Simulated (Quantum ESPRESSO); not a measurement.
# CsPbCl3 (cubic perovskite type): gap and tunnelling decay against the lattice constant, part 3 of 4

Aim: the equilibrium lattice constant of CsPbCl3 (cubic perovskite type), and how gap and tunnelling decay along [001] change around it.

Quantum ESPRESSO 7.5; plane-wave DFT, PBE, GBRV ultrasoft pseudopotentials.

So far: Set-up; Ground state, a = 5.456 Å; Complex bands with pwcond.x, a = 5.456 Å.

## Step 4: Self-consistent run, a = 5.63 Å

Input file a1.scf.in:

```
&control
  prefix = 'a1.scf'
  outdir = './out'
  pseudo_dir = './pseudo'
  calculation = 'scf'
  tprnfor = .true.
/
&system
  ibrav = 0
  nat = 5
  ntyp = 3
  ecutwfc = 40
  ecutrho = 200
  occupations = 'fixed'
  nbnd = 26
/
&electrons
  conv_thr = 1e-09
  mixing_beta = 0.6
  electron_maxstep = 120
/
ATOMIC_SPECIES
  Cs  132.9055  cs_pbe_v1.uspp.F.UPF
  Cl  35.4500  cl_pbe_v1.4.uspp.F.UPF
  Pb  207.2000  pb_pbe_v1.uspp.F.UPF
CELL_PARAMETERS angstrom
  5.63000000000000 0.00000000000000 0.00000000000000
  0.00000000000000 5.63000000000000 0.00000000000000
  0.00000000000000 0.00000000000000 5.63000000000000
ATOMIC_POSITIONS crystal
  Cs  0.000000000000 0.000000000000 0.000000000000
  Cl  0.500000000000 0.500000000000 0.000000000000
  Pb  0.500000000000 0.500000000000 0.500000000000
  Cl  0.500000000000 0.000000000000 0.500000000000
  Cl  0.000000000000 0.500000000000 0.500000000000
K_POINTS automatic
  6 6 6 0 0 0
```

The run is started by

```
OMP_NUM_THREADS=1 mpirun -n 4 pw.x -nk 4 -in a1.scf.in > a1.scf.out
```

What it wrote:

```text
[banner, memory and clock lines left out]
Program PWSCF v.7.5 starts
[...]
Message from routine setup:
[...]
number of electrons       =        44.00
     number of Kohn-Sham states=           26
     kinetic-energy cutoff     =      40.0000  Ry
     charge density cutoff     =     200.0000  Ry
[...]
number of k points=    20
[...]
Dense  grid:    57555 G-vectors     FFT dimensions: (  48,  48,  48)
[...]
negative rho (up, down):  6.132E-02 0.000E+00
     Starting wfcs are   34 randomized atomic wfcs
[...]
negative rho (up, down):  6.169E-02 0.000E+00
[...]
estimated scf accuracy    <       0.20215902 Ry
[...]
negative rho (up, down):  6.034E-02 0.000E+00
[...]
estimated scf accuracy    <       0.03330519 Ry
[...]
negative rho (up, down):  5.936E-02 0.000E+00
[...]
estimated scf accuracy    <       0.00122751 Ry
[...]
negative rho (up, down):  5.945E-02 0.000E+00
[...]
estimated scf accuracy    <       0.00006103 Ry
[...]
negative rho (up, down):  5.956E-02 0.000E+00
[...]
estimated scf accuracy    <       0.00000509 Ry
[...]
negative rho (up, down):  5.958E-02 0.000E+00
[...]
estimated scf accuracy    <       0.00000044 Ry
[...]
negative rho (up, down):  5.958E-02 0.000E+00
[...]
estimated scf accuracy    <       0.00000001 Ry
[...]
negative rho (up, down):  5.958E-02 0.000E+00
[...]
estimated scf accuracy    <          1.4E-09 Ry
[...]
negative rho (up, down):  5.958E-02 0.000E+00
[...]
highest occupied, lowest unoccupied level (ev):     3.9726    5.9739
!    total energy              =    -327.65730141 Ry
     estimated scf accuracy    <          4.9E-11 Ry
[...]
one-electron contribution =    -102.51848144 Ry
     hartree contribution      =      71.08330233 Ry
     xc contribution           =    -122.05752712 Ry
     ewald contribution        =    -174.16459518 Ry
     convergence has been achieved in   9 iterations
     negative rho (up, down):  5.958E-02 0.000E+00
[...]
Total force =     0.000000     Total SCF correction =     0.000000
[...]
```

Run time: 26 s. Hardware: 4 MPI ranks of Intel Xeon Platinum 8375C at 2.90GHz (Ice Lake), shared host; peak memory 0.54 GiB; 1.7 min of CPU time.

Numbers from this step:

| Property | Result |
| --- | --- |
| free energy | -4458.0047 eV |
| valence top, on the run's zero | 3.973 eV |
| conduction bottom, on the run's zero | 5.974 eV |
| gap by band count | 2.001 eV |

## Step 5: Complex band structure, a = 5.63 Å

Input file a1.cbs.in:

```
&inputcond
  outdir = './out'
  prefixl = 'a1.scf'
  band_file = 'a1.cbs'
  ikind = 0
  ewind = 4.0
  epsproj = 1e-05
  nz1 = 7
  energy0 = 7.02
  denergy = -0.27
/
3
  0.00000000 0.00000000 1.00000000
  0.50000000 0.00000000 1.00000000
  0.50000000 0.50000000 1.00000000
31
```

The run is started by

```
OMP_NUM_THREADS=1 mpirun -n 4 pwcond.x -in a1.cbs.in > a1.cbs.out
```

What it wrote:

```text
[banner, memory and clock lines left out]
Program PWCOND v.7.5 starts
[citation notice left out]

[...]
./out/a1.scf.save/

[...]
negative rho (up, down):  5.958E-02 0.000E+00
     Reading collected, re-writing distributed wavefunctions

===== INPUT FILE containing the left lead =====

     GEOMETRY:

     lattice parameter (alat)  =      10.6392  a.u.
     the volume                =    1204.2642 (a.u.)^3
     the cross section         =     113.1917 (a.u.)^2
     l of the unit cell        =       1.0000 (alat)
[...]
Left moving states:
   k1(2pi/a)   k2(2pi/a)   E-Ef (eV)
  -0.3900594   0.0000000   6.7500000
  -0.3900594   0.0000000   6.7500000
[... further energies and points left out ...]
---  E-Ef =   -0.8100000  k =    0.5000000   0.5000000
---  ie =         30  ik =          3
 Nchannels of the left tip =            0
 Right moving states:
   k1(2pi/a)   k2(2pi/a)   E-Ef (eV)
 Left moving states:
   k1(2pi/a)   k2(2pi/a)   E-Ef (eV)

---  E-Ef =   -1.0800000  k =    0.5000000   0.5000000
---  ie =         31  ik =          3
 Nchannels of the left tip =            0
 Right moving states:
   k1(2pi/a)   k2(2pi/a)   E-Ef (eV)
 Left moving states:
   k1(2pi/a)   k2(2pi/a)   E-Ef (eV)

[...]
```

The job ended after 10 min (4 MPI ranks; peak memory 0.49 GiB).

This step gave:

* peak of the smallest κ at (1/2, 0): 0.179 Å⁻¹
* peak of the smallest κ at (1/2, 1/2): 0.13 Å⁻¹

K across = (0, 0) in the cell's reciprocal vectors; values within 0.0025 1/Å of each other count once, columns are sorted by size at each energy, a dash where no further value was kept. Table of Im kz of the slowest decaying states by energy, zero at the highest filled level of the SCF mesh:

| energy (eV) | decay 1 (Å⁻¹) | decay 2 (Å⁻¹) | decay 3 (Å⁻¹) |
| --- | --- | --- | --- |
| -1.08 | 0.151 | 0.498 | 0.613 |
| -0.81 | 0.174 | 0.506 | 0.622 |
| -0.54 | 0.19 | 0.509 | 0.627 |
| -0.27 | 0.201 | 0.508 | 0.628 |
| 0.00 | 0.209 | 0.504 | 0.626 |
| 0.27 | 0.213 | 0.497 | 0.621 |
| 0.54 | 0.214 | 0.487 | 0.613 |
| 0.81 | 0.213 | 0.474 | 0.604 |
| 1.08 | 0.209 | 0.458 | 0.592 |
| 1.35 | 0.203 | 0.439 | 0.577 |
| 1.62 | 0.194 | 0.418 | 0.561 |
| 1.89 | 0.181 | 0.392 | 0.542 |
| 2.16 | 0.165 | 0.362 | 0.521 |
| 2.43 | 0.142 | 0.327 | 0.497 |
| 2.70 | 0.111 | 0.284 | 0.469 |
| 3.24 | 0.148 | 0.401 | 0.434 |
| 3.51 | 0.358 | 0.384 | 0.524 |
| 3.78 | 0.305 | 0.324 | 0.495 |
| 4.05 | 0.042 | 0.233 | 0.245 |
| 4.32 | 0.047 | 0.106 | 0.111 |
| 4.59 | 0.375 | 0.49 | 0.565 |
| 4.86 | 0.017 | 0.097 | 0.314 |
| 5.13 | 0.172 | 0.216 | 0.241 |
| 5.40 | 0.099 | 0.113 | 0.215 |
| 5.67 | 0.007 | 0.187 | 0.227 |
| 5.94 | 0.084 | 0.118 | 0.212 |
| 6.21 | 0.044 | 0.101 | 0.165 |
| 6.48 | 0.103 | 0.111 | 0.16 |
| 6.75 | 0.091 | 0.118 | 0.148 |
| 7.02 | 0.026 | 0.063 | 0.175 |

## Step 6: Self-consistent run, a = 5.804 Å

a2.scf.in is the input of step 4 with these lines changed:

```diff
@@ -1,3 +1,3 @@
 &control
-  prefix = 'a1.scf'
+  prefix = 'a2.scf'
   outdir = './out'
@@ -26,5 +26,5 @@
 CELL_PARAMETERS angstrom
-  5.63000000000000 0.00000000000000 0.00000000000000
-  0.00000000000000 5.63000000000000 0.00000000000000
-  0.00000000000000 0.00000000000000 5.63000000000000
+  5.80400000000000 0.00000000000000 0.00000000000000
+  0.00000000000000 5.80400000000000 0.00000000000000
+  0.00000000000000 0.00000000000000 5.80400000000000
 ATOMIC_POSITIONS crystal
```

The run is started by

```
OMP_NUM_THREADS=1 mpirun -n 4 pw.x -nk 4 -in a2.scf.in > a2.scf.out
```

What it wrote:

```text
[banner, memory and clock lines left out]
Program PWSCF v.7.5 starts
[...]
Message from routine setup:
[...]
number of electrons       =        44.00
     number of Kohn-Sham states=           26
     kinetic-energy cutoff     =      40.0000  Ry
     charge density cutoff     =     200.0000  Ry
[...]
number of k points=    20
[...]
Dense  grid:    62933 G-vectors     FFT dimensions: (  50,  50,  50)
[...]
negative rho (up, down):  6.105E-02 0.000E+00
     Starting wfcs are   34 randomized atomic wfcs
[...]
negative rho (up, down):  6.124E-02 0.000E+00
[...]
estimated scf accuracy    <       0.24059815 Ry
[...]
negative rho (up, down):  5.978E-02 0.000E+00
[...]
estimated scf accuracy    <       0.04574577 Ry
[...]
negative rho (up, down):  5.873E-02 0.000E+00
[...]
estimated scf accuracy    <       0.00153008 Ry
[...]
negative rho (up, down):  5.885E-02 0.000E+00
[...]
estimated scf accuracy    <       0.00004843 Ry
[...]
negative rho (up, down):  5.896E-02 0.000E+00
[...]
estimated scf accuracy    <       0.00000511 Ry
[...]
negative rho (up, down):  5.897E-02 0.000E+00
[...]
estimated scf accuracy    <       0.00000040 Ry
[...]
negative rho (up, down):  5.897E-02 0.000E+00
[...]
estimated scf accuracy    <       0.00000001 Ry
[...]
negative rho (up, down):  5.897E-02 0.000E+00
[...]
highest occupied, lowest unoccupied level (ev):     2.6873    5.0252
!    total energy              =    -327.65882138 Ry
     estimated scf accuracy    <          5.9E-10 Ry
[...]
one-electron contribution =    -110.60245931 Ry
     hartree contribution      =      73.83011305 Ry
     xc contribution           =    -121.94321688 Ry
     ewald contribution        =    -168.94325825 Ry
     convergence has been achieved in   8 iterations
     negative rho (up, down):  5.897E-02 0.000E+00
[...]
Total force =     0.000000     Total SCF correction =     0.000000
[...]
```

Elapsed: 15 s, on 4 MPI ranks; peak memory 0.45 GiB; 59 s of CPU time.

Numbers from this step:

* free energy: -4458.0254 eV
* valence top, on the run's zero: 2.687 eV
* conduction bottom, on the run's zero: 5.025 eV
* gap by band count: 2.338 eV

The run needed 8 iterations to bring the estimated error under 1e-09 Ry.

## Step 7: Complex bands with pwcond.x, a = 5.804 Å

a2.cbs.in is the input of step 5 with these lines changed:

```diff
@@ -2,4 +2,4 @@
   outdir = './out'
-  prefixl = 'a1.scf'
-  band_file = 'a1.cbs'
+  prefixl = 'a2.scf'
+  band_file = 'a2.cbs'
   ikind = 0
```

The run is started by

```
OMP_NUM_THREADS=1 mpirun -n 4 pwcond.x -in a2.cbs.in > a2.cbs.out
```

What it wrote:

```text
[banner, memory and clock lines left out]
Program PWCOND v.7.5 starts
[citation notice left out]

[...]
./out/a2.scf.save/

[...]
negative rho (up, down):  5.897E-02 0.000E+00
     Reading collected, re-writing distributed wavefunctions

===== INPUT FILE containing the left lead =====

     GEOMETRY:

     lattice parameter (alat)  =      10.9680  a.u.
     the volume                =    1319.4071 (a.u.)^3
     the cross section         =     120.2964 (a.u.)^2
     l of the unit cell        =       1.0000 (alat)
[...]
Left moving states:
   k1(2pi/a)   k2(2pi/a)   E-Ef (eV)
  -0.3210961   0.0000000   6.7500000
  -0.3210961   0.0000000   6.7500000
[... further energies and points left out ...]
---  E-Ef =   -0.8100000  k =    0.5000000   0.5000000
---  ie =         30  ik =          3
 Nchannels of the left tip =            0
 Right moving states:
   k1(2pi/a)   k2(2pi/a)   E-Ef (eV)
 Left moving states:
   k1(2pi/a)   k2(2pi/a)   E-Ef (eV)

---  E-Ef =   -1.0800000  k =    0.5000000   0.5000000
---  ie =         31  ik =          3
 Nchannels of the left tip =            0
 Right moving states:
   k1(2pi/a)   k2(2pi/a)   E-Ef (eV)
 Left moving states:
   k1(2pi/a)   k2(2pi/a)   E-Ef (eV)

[...]
```

Wall time 8 min (4 MPI ranks); peak memory 0.51 GiB.

This step gave:

* peak of the smallest κ at (1/2, 0): 0.19 Å⁻¹
* peak of the smallest κ at (1/2, 1/2): 0.151 Å⁻¹

K across = (0, 0) in the cell's reciprocal vectors; values within 0.0025 1/Å of each other count once, columns are sorted by size at each energy, a dash where no further value was kept. Table of Im kz of the slowest decaying states by energy, zero at the highest filled level of the SCF mesh:

| energy (eV) | decay 1 (Å⁻¹) | decay 2 (Å⁻¹) | decay 3 (Å⁻¹) |
| --- | --- | --- | --- |
| -1.08 | 0.112 | 0.464 | 0.575 |
| -0.81 | 0.154 | 0.491 | 0.606 |
| -0.27 | 0.196 | 0.516 | 0.636 |
| 0.00 | 0.208 | 0.519 | 0.642 |
| 0.54 | 0.219 | 0.513 | 0.642 |
| 0.81 | 0.22 | 0.505 | 0.637 |
| 1.35 | 0.213 | 0.48 | 0.62 |
| 1.62 | 0.206 | 0.462 | 0.609 |
| 1.89 | 0.195 | 0.442 | 0.595 |
| 2.43 | 0.161 | 0.39 | 0.559 |
| 2.70 | 0.134 | 0.357 | 0.538 |
| 3.24 | 0.269 | 0.487 | 0.533 |
| 3.51 | 0.204 | 0.456 | 0.496 |
| 4.05 | 0.377 | 0.406 | 0.562 |
| 4.32 | 0.051 | 0.325 | 0.348 |
| 4.59 | 0.05 | 0.256 | 0.273 |
| 5.13 | 0.034 | 0.341 | 0.439 |
| 5.40 | 0.046 | 0.136 | 0.395 |
| 5.94 | 0.036 | 0.146 | 0.22 |
| 6.21 | 0.086 | 0.101 | 0.207 |
| 6.75 | 0.107 | 0.174 | 0.177 |
| 7.02 | 0.093 | 0.166 | 0.196 |

K across = (1/2, 0) in the cell's reciprocal vectors; values within 0.0025 1/Å of each other count once, columns are sorted by size at each energy, a dash where no further value was kept. Table of Im kz of the slowest decaying states by energy, zero at the highest filled level of the SCF mesh:

| energy (eV) | decay 1 (Å⁻¹) | decay 2 (Å⁻¹) | decay 3 (Å⁻¹) |
| --- | --- | --- | --- |
| -1.08 | 0.386 | 0.604 | 0.677 |
| -0.81 | 0.453 | 0.667 | 0.71 |
| -0.54 | 0.078 | 0.494 | 0.72 |
| -0.27 | 0.137 | 0.519 | 0.733 |
| 0.00 | 0.164 | 0.532 | 0.725 |
| 0.27 | 0.179 | 0.537 | 0.715 |
| 0.54 | 0.187 | 0.535 | 0.704 |
| 0.81 | 0.19 | 0.526 | 0.692 |
| 1.08 | 0.189 | 0.511 | 0.679 |
| 1.35 | 0.184 | 0.491 | 0.663 |
| 1.62 | 0.174 | 0.463 | 0.647 |
| 1.89 | 0.16 | 0.426 | 0.628 |
| 2.16 | 0.141 | 0.377 | 0.608 |
| 2.43 | 0.111 | 0.305 | 0.586 |
| 2.70 | 0.061 | 0.175 | 0.561 |
| 3.24 | 0.113 | 0.503 | 0.675 |
| 3.51 | 0.271 | 0.468 | 0.639 |
| 3.78 | 0.348 | 0.425 | 0.6 |
| 4.05 | 0.388 | 0.559 | 0.572 |
| 4.32 | 0.381 | 0.494 | 0.511 |
| 4.59 | 0.295 | 0.402 | 0.445 |
| 4.86 | 0.21 | 0.273 | 0.427 |
| 5.13 | 0.004 | 0.377 | 0.424 |
| 5.40 | 0.279 | 0.389 | 0.445 |
| 5.67 | 0.108 | 0.131 | 0.251 |
| 5.94 | 0.126 | 0.28 | 0.316 |
| 6.21 | 0.126 | 0.167 | 0.207 |
| 6.48 | 0.2 | 0.229 | 0.246 |
| 6.75 | 0.145 | 0.152 | 0.212 |
| 7.02 | 0.091 | 0.259 | 0.276 |

K across = (1/2, 1/2) in the cell's reciprocal vectors; values within 0.0025 1/Å of each other count once, columns are sorted by size at each energy, a dash where no further value was kept. Table of Im kz of the slowest decaying states by energy, zero at the highest filled level of the SCF mesh:

| energy (eV) | decay 1 (Å⁻¹) | decay 2 (Å⁻¹) | decay 3 (Å⁻¹) |
| --- | --- | --- | --- |
| -1.08 | 0.336 | 0.368 | 0.592 |
| -0.81 | 0.376 | 0.395 | 0.593 |
| -0.27 | 0.452 | 0.649 | 0.818 |
| 0.00 | 0.01 | 0.463 | 0.66 |
| 0.54 | 0.139 | 0.459 | 0.672 |
| 0.81 | 0.149 | 0.447 | 0.675 |
| 1.35 | 0.145 | 0.399 | 0.672 |
| 1.62 | 0.133 | 0.359 | 0.667 |
| 1.89 | 0.111 | 0.301 | 0.66 |
| 2.43 | 0.638 | 0.801 | 0.828 |
| 2.70 | 0.624 | 0.78 | 0.806 |
| 3.24 | 0.286 | 0.586 | 0.731 |
| 3.51 | 0.341 | 0.563 | 0.704 |
| 4.05 | 0.407 | 0.505 | 0.642 |
| 4.32 | 0.428 | 0.469 | 0.606 |
| 4.59 | 0.426 | 0.446 | 0.567 |
| 5.13 | 0.046 | 0.304 | 0.474 |
| 5.40 | 0.088 | 0.2 | 0.415 |
| 5.94 | 0.194 | 0.218 | 0.237 |
| 6.21 | 0.134 | 0.146 | 0.47 |
| 6.75 | 0.067 | 0.174 | 0.267 |
| 7.02 | 0.08 | 0.211 | 0.256 |

## Step 8: Self-consistent run, a = 5.978 Å

a3.scf.in is the input of step 6 with these lines changed:

```diff
@@ -1,3 +1,3 @@
 &control
-  prefix = 'a2.scf'
+  prefix = 'a3.scf'
   outdir = './out'
@@ -26,5 +26,5 @@
 CELL_PARAMETERS angstrom
-  5.80400000000000 0.00000000000000 0.00000000000000
-  0.00000000000000 5.80400000000000 0.00000000000000
-  0.00000000000000 0.00000000000000 5.80400000000000
+  5.97800000000000 0.00000000000000 0.00000000000000
+  0.00000000000000 5.97800000000000 0.00000000000000
+  0.00000000000000 0.00000000000000 5.97800000000000
 ATOMIC_POSITIONS crystal
```

The run is started by

```
OMP_NUM_THREADS=1 mpirun -n 4 pw.x -nk 4 -in a3.scf.in > a3.scf.out
```

What it wrote:

```text
[banner, memory and clock lines left out]
Program PWSCF v.7.5 starts
[...]
Message from routine setup:
[...]
number of electrons       =        44.00
     number of Kohn-Sham states=           26
     kinetic-energy cutoff     =      40.0000  Ry
     charge density cutoff     =     200.0000  Ry
[...]
number of k points=    20
[...]
Dense  grid:    68891 G-vectors     FFT dimensions: (  54,  54,  54)
[...]
negative rho (up, down):  6.157E-02 0.000E+00
     Starting wfcs are   34 randomized atomic wfcs
[...]
negative rho (up, down):  6.157E-02 0.000E+00
[...]
estimated scf accuracy    <       0.28539929 Ry
[...]
negative rho (up, down):  5.994E-02 0.000E+00
[...]
estimated scf accuracy    <       0.06208441 Ry
[...]
negative rho (up, down):  5.879E-02 0.000E+00
[...]
estimated scf accuracy    <       0.00193461 Ry
[...]
negative rho (up, down):  5.894E-02 0.000E+00
[...]
estimated scf accuracy    <       0.00004151 Ry
[...]
negative rho (up, down):  5.904E-02 0.000E+00
[...]
estimated scf accuracy    <       0.00000548 Ry
[...]
negative rho (up, down):  5.905E-02 0.000E+00
[...]
estimated scf accuracy    <       0.00000036 Ry
[...]
negative rho (up, down):  5.904E-02 0.000E+00
[...]
estimated scf accuracy    <       0.00000002 Ry
[...]
negative rho (up, down):  5.904E-02 0.000E+00
[...]
highest occupied, lowest unoccupied level (ev):     1.6057    4.1685
!    total energy              =    -327.64661037 Ry
     estimated scf accuracy    <          8.7E-10 Ry
[...]
one-electron contribution =    -118.29217825 Ry
     hartree contribution      =      76.51951185 Ry
     xc contribution           =    -121.84807063 Ry
     ewald contribution        =    -164.02587335 Ry
     convergence has been achieved in   8 iterations
     negative rho (up, down):  5.904E-02 0.000E+00
[...]
Total force =     0.000000     Total SCF correction =     0.000000
[...]
```

Run time: 31 s. Hardware: 4 MPI ranks; peak memory 0.58 GiB.

Numbers from this step:

- free energy: -4457.8592 eV
- valence top, on the run's zero: 1.606 eV
- conduction bottom, on the run's zero: 4.168 eV
- gap by band count: 2.563 eV

## Step 9: Complex band structure, a = 5.978 Å

a3.cbs.in is the input of step 7 with these lines changed:

```diff
@@ -2,4 +2,4 @@
   outdir = './out'
-  prefixl = 'a2.scf'
-  band_file = 'a2.cbs'
+  prefixl = 'a3.scf'
+  band_file = 'a3.cbs'
   ikind = 0
```

The run is started by

```
OMP_NUM_THREADS=1 mpirun -n 4 pwcond.x -in a3.cbs.in > a3.cbs.out
```

What it wrote:

```text
[banner, memory and clock lines left out]
Program PWCOND v.7.5 starts
[citation notice left out]

[...]
./out/a3.scf.save/

[...]
negative rho (up, down):  5.904E-02 0.000E+00
     Reading collected, re-writing distributed wavefunctions

===== INPUT FILE containing the left lead =====

     GEOMETRY:

     lattice parameter (alat)  =      11.2968  a.u.
     the volume                =    1441.6649 (a.u.)^3
     the cross section         =     127.6173 (a.u.)^2
     l of the unit cell        =       1.0000 (alat)
[...]
---  E-Ef =   -0.8100000  k =    0.5000000   0.5000000
---  ie =         30  ik =          3
 Nchannels of the left tip =            0
 Right moving states:
   k1(2pi/a)   k2(2pi/a)   E-Ef (eV)
 Left moving states:
   k1(2pi/a)   k2(2pi/a)   E-Ef (eV)

---  E-Ef =   -1.0800000  k =    0.5000000   0.5000000
---  ie =         31  ik =          3
 Nchannels of the left tip =            2
 Right moving states:
   k1(2pi/a)   k2(2pi/a)   E-Ef (eV)
   0.3515794   0.0000000  -1.0800000
   0.3515794   0.0000000  -1.0800000
 Left moving states:
   k1(2pi/a)   k2(2pi/a)   E-Ef (eV)
  -0.3515794   0.0000000  -1.0800000
  -0.3515794   0.0000000  -1.0800000

[...]
```

Elapsed: 11 min, on 4 MPI ranks; peak memory 0.53 GiB.

Numbers from this step:

* peak of the smallest κ at the zone centre: 0.225 Å⁻¹
* energy of the peak at the zone centre: 0.81 eV
* peak of the smallest κ at (1/2, 0): 0.199 Å⁻¹
* peak of the smallest κ at (1/2, 1/2): 0.167 Å⁻¹

K across = (0, 0) in the cell's reciprocal vectors; values within 0.0025 1/Å of each other count once, columns are sorted by size at each energy, a dash where no further value was kept. Table of Im kz of the slowest decaying states by energy, zero at the highest filled level of the SCF mesh:

| energy (eV) | decay 1 (Å⁻¹) | decay 2 (Å⁻¹) | decay 3 (Å⁻¹) |
| --- | --- | --- | --- |
| -1.08 | 0.346 | 0.4 | 0.446 |
| -0.81 | 0.12 | 0.437 | 0.524 |
| -0.27 | 0.188 | 0.507 | 0.623 |
| 0.00 | 0.205 | 0.521 | 0.641 |
| 0.54 | 0.222 | 0.529 | 0.656 |
| 0.81 | 0.225 | 0.526 | 0.657 |
| 1.35 | 0.221 | 0.508 | 0.649 |
| 1.62 | 0.214 | 0.495 | 0.641 |
| 1.89 | 0.204 | 0.478 | 0.63 |
| 2.43 | 0.171 | 0.434 | 0.603 |
| 2.70 | 0.146 | 0.406 | 0.585 |
| 3.24 | 0.027 | 0.335 | 0.543 |
| 3.51 | 0.287 | 0.518 | 0.568 |
| 4.05 | 0.12 | 0.456 | 0.495 |
| 4.32 | 0.417 | 0.452 | 0.594 |
| 4.59 | 0.062 | 0.371 | 0.401 |
| 5.13 | 0.234 | 0.256 | 0.286 |
| 5.40 | 0.023 | 0.072 | 0.094 |
| 5.94 | 0.101 | 0.116 | 0.165 |
| 6.21 | 0.057 | 0.121 | 0.124 |
| 6.75 | 0.12 | 0.201 | 0.241 |
| 7.02 | 0.111 | 0.184 | 0.22 |

(Continued in part 4 of 4.)

[Logs are printed without paths, hosts, clocks, repeated set-up lines and the standing remarks that a program may print on its own settings, such as how far it seeks lower states.]

[Hosts, paths, dates, database ids (printed as entryN), source tags and the programs' standing remarks are cut or masked in the printed files.]

[Maps of the electrostatic potential energy from the unnamed code leave out the sawtooth potential of an applied field or a dipole correction, so their vacuum need not be flat; planar profiles and work functions include it.]
